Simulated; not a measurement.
# λ, α²F and ρ(T) of TiCr2 in the C11b ordering, part 3 of 4

The plan: relax TiCr2 in the C11b ordering, check its phonons, and, if the lattice is stable, compute its Eliashberg function and ρ(T).

DFT PBEsol, scalar-relativistic, plane waves, PAW.

So far, highest frequency, solved or plainly interpolated (cm⁻¹): step 5 (phonons by linear response: q 2×2×2, k 6×6×6) 342. The relaxed cell has a = 2.891, c = 9.052 Å (conventional setting).

The structure was built from a prototype and need not be the compound's stable phase.

In doubt: the program doubts the meshes or the phonons of the coupling sums, which bears on λ, Tc and transport values.

### Step 6. Resistivity: q 2×2×2, k 6×6×6, scattering 12×12×12

A first run on coarse meshes.

The input, input.yaml:

```yaml
crystal:
  lattice:
    - [2.89098164, 0.0, 0.0]
    - [0.0, 2.89098164, 0.0]
    - [1.44549082, 1.44549082, 4.5257837268]
  atoms:
    - { symbol: Ti, position: [0.0, 0.0, 0.0] }
    - { symbol: Cr, position: [0.6804603127, 0.6804603127, 0.6390793745] }
    - { symbol: Cr, position: [0.3195396873, 0.3195396873, 0.3609206255] }
kpoints:
  mp_grid: { grid: [6, 6, 6] }
hamiltonian:
  xc: pbesol
scf:
  occupations: { method: methfessel_paxton, width: 0.2 }
output:
  eigenvalues: true
phonons:
  method: dfpt
  qmesh: [2, 2, 2]
  temperatures: { t_max: 1000, t_step: 50 }
  qpath:
    path:
      - [[0.0, 0.0, 0.0], [0.5, 0.5, 0.5], [0.5, 0.5, 0.75], [0.5, 0.0, 0.5], [0.0, 0.0, 0.0], [0.0, 0.0, 0.5], [0.44899496, 0.0, 0.72449748]]
      - [[0.55100504, 0.0, 0.27550252], [0.0, 0.0, 0.0]]
      - [[0.5, 0.5, 0.5], [0.55100504, 0.44899496, 0.5]]
      - [[0.44899496, 0.44899496, 0.94899496], [0.0, 0.0, 0.5]]
    npoints: 10
  electrical_resistivity:
    mesh: [12, 12, 12]
    temperatures: [20.0, 50.0, 77.0, 100.0, 150.0, 200.0, 300.0, 400.0, 600.0, 800.0]
  electron_occupations: "off"
```

Started as:

```console
$ dft run input.yaml --threads 4 --pin off --max-ram 8192MiB --backend cpu --events-out ev --progress --plain --runs-dir out
```

Numbers of over 12 decimals in the logs are rounded to 6 here.

Output:

```text
[the first part of the log is left out]
  E_hartree    = 1409.967055
  E_xc         = -376.551001
  E_vxc        = -480.181076  (∫ρ·V_xc dr)
  E_paw        = -3358.674804  (= ΣΔE_a)
  E_vpaw       = -651.809215  (= ΣTr[D̂ρ^β])
  E_aug_tail   = 0.000733  (compensation charges beyond the density's cutoff)
  E_ewald      = -4737.846475
  E_core_change = 0.459383  (= ΣΔE_core)
  E_smearing   = 0.001069  (= −TS)
  E_closure    = -0.000000  (closes the sum)
  Σ components = -9172.337203   (vs F -9172.337203, Δ=0.00e0)
--- Band table (eV; the first three rows and the last of 30) ---
  k-point 0: bands = ["-53.3262", "-53.0821", "-38.2685", "-24.8520", "-24.8520", "-24.8491", "-24.5407", "-24.3987", "-24.3987", "-14.6531", "-14.4716", "-14.4716", "10.6362", "14.6810", "14.8473", "14.9051", "16.0558", "17.4518", "17.4993", "17.4993", "18.7673", "18.7673", "19.6127", "19.8201", "20.0493", "20.0766", "20.0766", "21.1353"]
  k-point 1: bands = ["-53.3257", "-53.0825", "-38.2688", "-24.8529", "-24.8529", "-24.8452", "-24.5426", "-24.3979", "-24.3979", "-14.6572", "-14.4713", "-14.4713", "10.8825", "14.4716", "14.6230", "14.6627", "16.4448", "17.4911", "17.4993", "17.4993", "18.4764", "18.4764", "19.4209", "19.7367", "19.8915", "20.5136", "20.5136", "20.8776"]
  k-point 2: bands = ["-53.3249", "-53.0834", "-38.2694", "-24.8545", "-24.8545", "-24.8371", "-24.5467", "-24.3962", "-24.3962", "-14.6654", "-14.4709", "-14.4709", "11.5796", "13.8219", "14.1919", "14.3029", "17.2361", "17.5110", "17.5110", "17.5781", "18.0939", "18.0939", "18.8847", "19.5372", "19.6242", "20.8322", "21.2197", "21.2197"]
  k-point 29: bands = ["-53.1765", "-53.1751", "-38.1754", "-25.0837", "-25.0807", "-24.6768", "-24.6560", "-24.4389", "-24.4357", "-14.8204", "-14.8199", "-14.5796", "14.2353", "14.7784", "15.7929", "15.9017", "15.9840", "16.0805", "16.3995", "17.9061", "18.8881", "19.2370", "19.5900", "19.5998", "19.6997", "21.2196", "21.9389", "22.5053"]
--- Phonons (Γ-DFPT): 4 representative perturbations + reference (Σ response iterations 18) ---
  ASR residual: 5.087e-5 → 0.000e0 eV/Å²; symmetrization residual: 6.259e-8 eV/Å²
  ASR residual per site (eV/Å²): 2.12e-5 5.09e-5 5.09e-5
  Γ frequencies (cm⁻¹): 0.00 0.00 0.00 230.38 230.38 247.81 247.81 279.37 342.13
--- Phonons (arbitrary-q DFPT): 4 irreducible q on the 2×2×2 mesh ---
  q = [0.0000, 0.0000, 0.0000] (star 1, of the zone-centre solve; hermiticity 9.24e-9, symmetrization 8.25e-13): -0.00 -0.00 0.00 230.38 230.38 247.81 247.81 279.37 342.13
  q = [0.0000, 0.0000, -0.5000] (star 1, 4 solved perturbations in 152 linear systems a pass and spin channel, the states on 46 of 216 k-point pairs; hermiticity 1.65e-8, symmetrization 1.91e-12): 35.20 35.20 118.74 118.74 192.76 280.80 294.37 294.37 319.71
  q = [0.0000, -0.5000, 0.0000] (star 4, 6 solved perturbations on 68 of 216 k-point pairs; hermiticity 5.52e-5, symmetrization 9.12e-5): 160.74 194.44 197.79 224.78 227.48 233.81 295.88 300.26 326.20
  q = [-0.5000, -0.5000, 0.0000] (star 2, 4 solved perturbations in 228 linear systems a pass and spin channel, the states on 68 of 216 k-point pairs; hermiticity 1.41e-8, symmetrization 5.04e-10): 228.12 236.31 240.48 241.11 247.00 276.13 277.79 278.05 296.40
  sum rule: each row above includes the acoustic sum rule's correction from the zone centre's row sums; it moved no ω² by more than (0.52 cm⁻¹)²
  mesh force constants: q→R imaginary residual 1.43e-17; ASR residual 5.087e-5 → 0.000e0 eV/Å²; symmetrization residual 3.553e-15 eV/Å²
  interpolated dispersion: 94 rows × 9 modes
  density of states and harmonic sums: on the 22×22×14 q-mesh, interpolated from the force constants of a 2×2×2 supercell (no non-analytic term)
  largest difference from the sums on the solved wave vectors: F 3.93e-2 eV, S 7.11e-5 and C_V 3.18e-5 eV/K
  zero-point energy: 0.131426 eV/cell   skipped modes (ω ≤ 0): 16, of them read as no rigid motion or as one in doubt: 13 (5.313e-3 modes/cell left out, lowest -21.62 cm⁻¹)   left out of the sums: 6.40e-4 of the cell's modes: C_V's classical limit lies that fraction below 3 k_B per atom; for a crystal, a wire or a layer, F and S can be off by more, and a phonons.interpolated_qmesh denser along its periods is the remedy for the sampling
Error: electrical resistivity: the mode of lowest frequency at the wavevector [0.0000, 0.0000, 0.2500] is imaginary, -21.86 cm⁻¹ (written negative): every mode at the wavevectors of the force constants' own supercell is real, and this one is interpolated between them; take force constants of more repeats (phonons.supercell, under dfpt phonons.qmesh), or, with a block electrical_resistivity or superconductivity, name a file of force constants under which the crystal is stable (phonons.electron_phonon_force_constants)
The harmonic force constants that this run solved are whole in <dir>
```

Run time: 26 s. Hardware: 4 threads of Intel Xeon Platinum 8488C (Sapphire Rapids), shared host; peak memory 0.72 GiB.

The run ended with an error.

The program's message: “electrical resistivity: the mode of lowest frequency at the wavevector [0.0000, 0.0000, 0.2500] is imaginary, -21.86 cm⁻¹ (written negative): every mode at the wavevectors of the force constants' own …”

The run stops because a mode is imaginary on the scattering mesh, where no scattering rate is defined; denser k meshes, other smearings and, between solved wavevectors, finer q meshes show whether the instability is real.

### Step 7. Coupling and resistivity: q 3×3×3, k 9×9×9, scattering 12×12×12

The next rung changes the q mesh, which sets the reach of the force constants and couplings; the k mesh of the density and its response.

input.yaml, as its differences from that of step 6:

```diff
@@ -10,3 +10,3 @@
 kpoints:
-  mp_grid: { grid: [6, 6, 6] }
+  mp_grid: { grid: [9, 9, 9] }
 hamiltonian:
@@ -19,3 +19,3 @@
   method: dfpt
-  qmesh: [2, 2, 2]
+  qmesh: [3, 3, 3]
   temperatures: { t_max: 1000, t_step: 50 }
@@ -31,2 +31 @@
     temperatures: [20.0, 50.0, 77.0, 100.0, 150.0, 200.0, 300.0, 400.0, 600.0, 800.0]
-  electron_occupations: "off"
```

Output:

```text
[...]
Crystal: 3 atoms, lattice volume = 37.825 Å³
Basis set: ecut = 420 eV, 731 PW (Γ), exchange–correlation on 72×72×72 points (8 copies of the dense FFT grid, shifted against one another)
Bands: 24, of which v1, the nominal top of the filled ones, is band 20 counted from 1 (19 counted from 0)
Symmetry: 16 space group operations
k-points: 75 of 729
[...]
SCF iter   1: F=—  HF=-9172.348325 eV  |F-HF|=—  |Δ(HF+E_count)|=         —  Δρ=1.19e-2  dr2=9.86e-2  ethr=1.77e-3  ⟨swp⟩=4.3  Hψ=11907  notcnv=0
[...]
SCF iter  10: F=-9172.338562 eV  HF=-9172.338562 eV  |F-HF|=3.64e-12  |Δ(HF+E_count)|=  9.09e-12  S|Δr|=    0.00e0  Δρ=1.03e-7  dr2=4.50e-12  ethr=1.00e-12  ⟨swp⟩=7.1  Hψ=8144  notcnv=0
SCF 1 converged in 10 iterations: F = -9172.338562 eV  dr2 = 4.50e-12
[...]
SCF iter   3: F=-9172.338562 eV  HF=-9172.338562 eV  |F-HF|=0.00e0  |Δ(HF+E_count)|=  1.82e-12  S|Δr|=    0.00e0  Δρ=2.46e-8  dr2=2.26e-13  ethr=1.00e-12  ⟨swp⟩=1.0  Hψ=3915  notcnv=0
SCF 2 converged in 3 iterations: F = -9172.338562 eV  dr2 = 2.26e-13
[...]
Bands: 28, of which v1, the nominal top of the filled ones, is band 20 counted from 1 (19 counted from 0)
SCF iter   1: F=—  HF=-9172.348325 eV  |F-HF|=—  |Δ(HF+E_count)|=         —  Δρ=1.19e-2  dr2=9.86e-2  ethr=1.77e-3  ⟨swp⟩=4.3  Hψ=6491  notcnv=0
[...]
SCF iter  10: F=-9172.338562 eV  HF=-9172.338562 eV  |F-HF|=5.46e-12  |Δ(HF+E_count)|=  9.09e-12  S|Δr|=    0.00e0  Δρ=1.03e-7  dr2=4.50e-12  ethr=1.00e-12  ⟨swp⟩=2.0  Hψ=3902  notcnv=0
SCF 3 converged in 10 iterations: F = -9172.338562 eV  dr2 = 4.50e-12
[...]
SCF converged after 10 iterations
[...]
Free energy (F): -9172.338562 eV
[...]
Internal energy: -9172.335722 eV  (E = F + TS)
E sigma→0 (E₀):  -9172.337852 eV
Entropy (-TS):   -0.002840 eV (-0.947 meV/atom)
Fermi energy:    17.616833 eV
Step filling:    the computed levels leave a gap of 0.0031 eV = 0.0 smearing widths at the electron count; against every level under it full and every level over it empty, smearing changes F+E_penalty+E_count by -2.455 meV and its σ→0 estimate by -1.745 meV
[...]
--- Band table (eV; the first three rows and the last of 75) ---
  k-point 0: bands = [... 16 lower, 16.0571, 17.4541, 17.5001, 17.5001, 18.7683, 18.7683, 19.6147, 19.8180, ... 4 higher]
  k-point 1: bands = [... 16 lower, 16.2457, 17.4723, 17.4999, 17.4999, 18.6149, 18.6149, 19.5286, 19.7845, ... 4 higher]
  k-point 2: bands = [... 16 lower, 16.6875, 17.5020, 17.5020, 17.5205, 18.3347, 18.3347, 19.2783, 19.6692, ... 4 higher]
  k-point 74: bands = [... 16 lower, 15.9725, 16.1210, 16.8851, 17.0019, 19.1095, 19.2272, 19.6087, 19.6826, ... 4 higher]
[...]
ASR residual: 4.978e-5 → 0.000e0 eV/Å²; symmetrization residual: 1.445e-7 eV/Å²
  ASR residual per site (eV/Å²): 1.93e-5 4.98e-5 4.98e-5
  Γ frequencies (cm⁻¹): 0.00 0.00 0.00 233.17 233.17 255.39 255.39 297.28 355.12
--- Phonons (arbitrary-q DFPT): 6 irreducible q on the 3×3×3 mesh ---
[...]
interpolated dispersion: 94 rows × 9 modes
[...]
--- Electrical resistivity: potentials and phonons of a 3×3×3 supercell ---
  scattering by harmonic phonons alone, with no dipole-dipole term; scattering by other electrons, impurities, surfaces and spin disorder is left out, and so is spin–orbit coupling
  the resistivity is that of a variational response, whose dependence on the energy is improved iteratively
  at the Fermi level of each mesh (of a tensor a third of its trace):
           mesh   spin    states/(eV spin)  plasma energy (eV)         λ      λ_tr    ħω_log (meV)
       12×12×12                     1.4039              5.2899    0.5107    0.4671          21.398
          6×6×6                     1.2210              5.1765    0.4293    0.4207          21.977
          3×3×3                     1.5528              4.0325    0.6824    0.6142          25.404
  resistivity on the deck's mesh, µΩ·cm:
     T (K)       trace/3  mesh converged            xx            yy            zz    lowest order   relaxation time
     20.00     2.0659e-2              no     1.1715e-2     1.1715e-2     3.8547e-2       5.9670e-2         3.3672e-2
     50.00     4.7243e-1              no     2.9879e-1     2.9879e-1     8.1971e-1       7.6259e-1         5.7484e-1
     77.00      1.7584e0              no      1.1936e0      1.1936e0      2.8881e0        2.2963e0          1.9734e0
    100.00      3.4250e0              no      2.3888e0      2.3888e0      5.4975e0        4.0592e0          3.7507e0
    150.00      7.7183e0              no      5.5066e0      5.5066e0      1.2142e1        8.3491e0          8.3045e0
    200.00      1.2028e1              no      8.6484e0      8.6484e0      1.8786e1        1.2671e1          1.2878e1
    300.00      2.0026e1              no      1.4481e1      1.4481e1      3.1116e1        2.1013e1          2.1396e1
    400.00      2.7396e1              no      1.9851e1      1.9851e1      4.2486e1        2.9023e1          2.9281e1
    600.00      4.1052e1              no      2.9775e1      2.9775e1      6.3607e1        4.4355e1          4.3958e1
    800.00      5.3912e1              no      3.9081e1      3.9081e1      8.3573e1        5.9201e1          5.7818e1
  mean free path at 20 K (of a tensor a third of its trace): 9216 nm by what each carries, 4655 by the Fermi surface alone
[...]
Hall coefficient in a weak field at 50 K (a third of the trace): 1.010e-10 m³/C (as a tensor it moves by 7.8 % between the two finest meshes); by each state's relaxation time: 1.135e-10 m³/C; by a constant relaxation time: 1.534e-10 m³/C
[...]
the resistivity times a path that all electrons share, by the Fermi surface of the deck's mesh alone (a third of the trace): 8.479e-16 Ω·m²
  not converged in the mesh (λ; λ_tr; the resistivity at 20 K by 26.04 %; the resistivity at 50 K by 41.12 %; the resistivity at 77 K by 36.96 %; the resistivity at 100 K by 35.22 %; the resistivity at 150 K by 35.57 %; the resistivity at 200 K by 36.86 %; the resistivity at 300 K by 40.36 %; the resistivity at 400 K by 44.17 %; the resistivity at 600 K by 51.69 %; the resistivity at 800 K by 57.03 %): between neighb [...]
  vibrations of 27 cells: unjudged by the run; compare a larger repeat
  the changes of the potential over all sites missed a rigid shift's by 0.00 % (the site terms' by 0.01 %)
  at the force constants' own smearing the fine mesh and the k-points of their solves give squared frequencies that differ by 5.3 % of the larger at the most, at (0, 0.3333, 0)
```

It took 8.3 min on 4 threads; peak memory 5.2 GiB.

Numbers from this step:

```yaml
zero_point_energy: 0.1309 eV/cell
share_of_imaginary_modes_in_the_plain_interpolation_between_solved_wavevectors: 3.00e-4
highest_frequency_solved_or_plainly_interpolated: 355.1 cm⁻¹
resistivity_at_300_k: 20.03 μΩ cm, mean of the axes
coupling_constant_lambda: 0.5107
density_of_states_at_the_fermi_level: 1.404 states/eV a spin and cell
log_mean_phonon_energy_omega_log: 21.4 meV
transport_coupling_constant_lambda_tr: 0.4672, 0.4672, 0.467 (xx, yy, zz)
drude_plasma_energy: 5.827, 5.827, 4.005 eV (xx, yy, zz)
resistivity_times_mean_free_path: 6.198, 6.198, 13.04 × 10⁻¹⁶ Ω m² (xx, yy, zz)
second_moment_phonon_energy_omega: 27.25 meV, from the broadened α²F curve
```

Solved on the 3×3×3 mesh alone; all other wavevectors are interpolated. The phonon branches at the labelled points (cm⁻¹):

```csv
point,branch 1,branch 2,branch 3,branch 4,branch 5,branch 6,branch 7,branch 8,branch 9
Γ,0,0,0,233,233,255,255,297,355
halfway,125,181,208,240,246,246,271,290,298
X,223,235,244,247,255,272,277,288,309
halfway,226,229,239,255,258,269,275,293,306
P,225,232,232,262,263,263,272,300,300
halfway,205,216,218,232,240,243,295,298,303
N,154,195,195,220,222,226,294,301,321
halfway,51,86,205,220,239,252,268,302,316
Γ,0,0,0,233,233,255,255,297,355
halfway,50,50,125,175,175,283,283,283,337
M,82,82,122,122,194,262,291,291,312
halfway,122,152,160,183,206,264,266,307,307
S,167,191,202,206,215,240,281,308,320
jump to S0,167,191,202,206,215,240,281,308,320
halfway,46,79,220,230,244,253,262,303,312
Γ,0,0,0,233,233,255,255,297,355
jump to X,223,235,244,247,255,272,277,288,309
halfway,223,233,245,246,255,272,278,288,309
R,223,230,240,247,257,271,280,287,310
jump to G,223,230,240,247,257,271,280,287,310
halfway,162,175,186,208,246,268,280,288,304
M,82,82,122,122,194,262,291,291,312
```

The phonon branches as a text plot (rows in cm⁻¹; labels by their first letter):

```
    347 |***                      ****               **
    332 |   *                    *    *            **
    317 |                 *******      **** ******     **     ***
    301 |******* ********************     *****  ******  *****
    286 |     ******   ** *  *       ******    ***     **********
    270 |     *** *****       ****   * *  *** *   *    *********
    255 |***** **********     * *****   **  ***   ********      *
    239 |*****************    ******           *********  * *
    224 |      ******************** *       *** ***    *** * *
    208 |     **       ****  *  *    *     * ****        ** *
    193 |       *         ***           *** * **   *      *******
    178 |    **           *  *        **   * ** *          ***
    162 |      *           *               ****             * *
    147 |   **              **            **   * *  *        ***
    131 |     *               *  *    ** ** *   *             * *
    116 |   *                  *        ** *      *            *
    100 |  *                  *           *      *   *         **
     85 |    *                  * *  *  **                      *
     70 |  *                   *       *          *
     54 | * *                   *  *  *            *
     39 | *                      *
     23 |  *                      * **             **
      8 |                        * **                *
     -8 |**                       **                ***
         Γ         X P      N       Γ   M     S|S    ΓR|G       M
```

The Eliashberg function α²F has structure finer than the step of the table below, so its rows give means over 2 meV, whole bins alone (the curve runs from 0.193 to 49.2 meV). Peaks (meV: height): α²F 30.3: 0.381, 33.0: 0.470, 37.6: 0.539; α²F tr 30.3: 0.356, 33.0: 0.449, 37.6: 0.543.

Eliashberg function α²F against phonon energy; means over each step:

```csv
phonon energy (meV),α²F,α²F tr
2,0.00567,0.00153
4,0.0136,0.00585
6,0.0167,0.0123
8,0.0242,0.0241
10,0.0378,0.0425
12,0.0494,0.0597
14,0.0579,0.0714
16,0.0703,0.0863
18,0.0877,0.107
20,0.108,0.121
22,0.122,0.123
24,0.148,0.134
26,0.272,0.221
28,0.343,0.312
30,0.363,0.335
32,0.352,0.306
34,0.339,0.278
36,0.283,0.221
38,0.355,0.341
40,0.118,0.0905
42,0.0240,0.0164
44,0.0163,0.00954
46,0.0140,0.00534
48,0.00929,0.00225
```

Resistivity, by row:

```csv
T (K),ρ_xx (μΩ cm),ρ_yy,ρ_zz,"ρ by Ziman's lowest order, mean","ρ by relaxation times, mean",within 2 % of the coarser mesh
20,0.01172,0.01172,0.03855,0.05967,0.03367,no
50,0.2988,0.2988,0.8197,0.7626,0.5748,no
77,1.194,1.194,2.888,2.296,1.973,no
100,2.389,2.389,5.498,4.059,3.751,no
150,5.507,5.507,12.14,8.349,8.305,no
200,8.648,8.648,18.79,12.67,12.88,no
300,14.48,14.48,31.12,21.01,21.4,no
400,19.85,19.85,42.49,29.02,29.28,no
600,29.78,29.78,63.61,44.36,43.96,no
800,39.08,39.08,83.57,59.2,57.82,no
```

[end of part 3 of 4]

[Logs are printed without paths, hosts, clocks, repeated set-up lines and the standing remarks that a program may print on its own settings, such as how far it seeks lower states.]

[Hosts, paths, dates, database ids (printed as entryN), source tags and the programs' standing remarks are cut or masked in the printed files.]
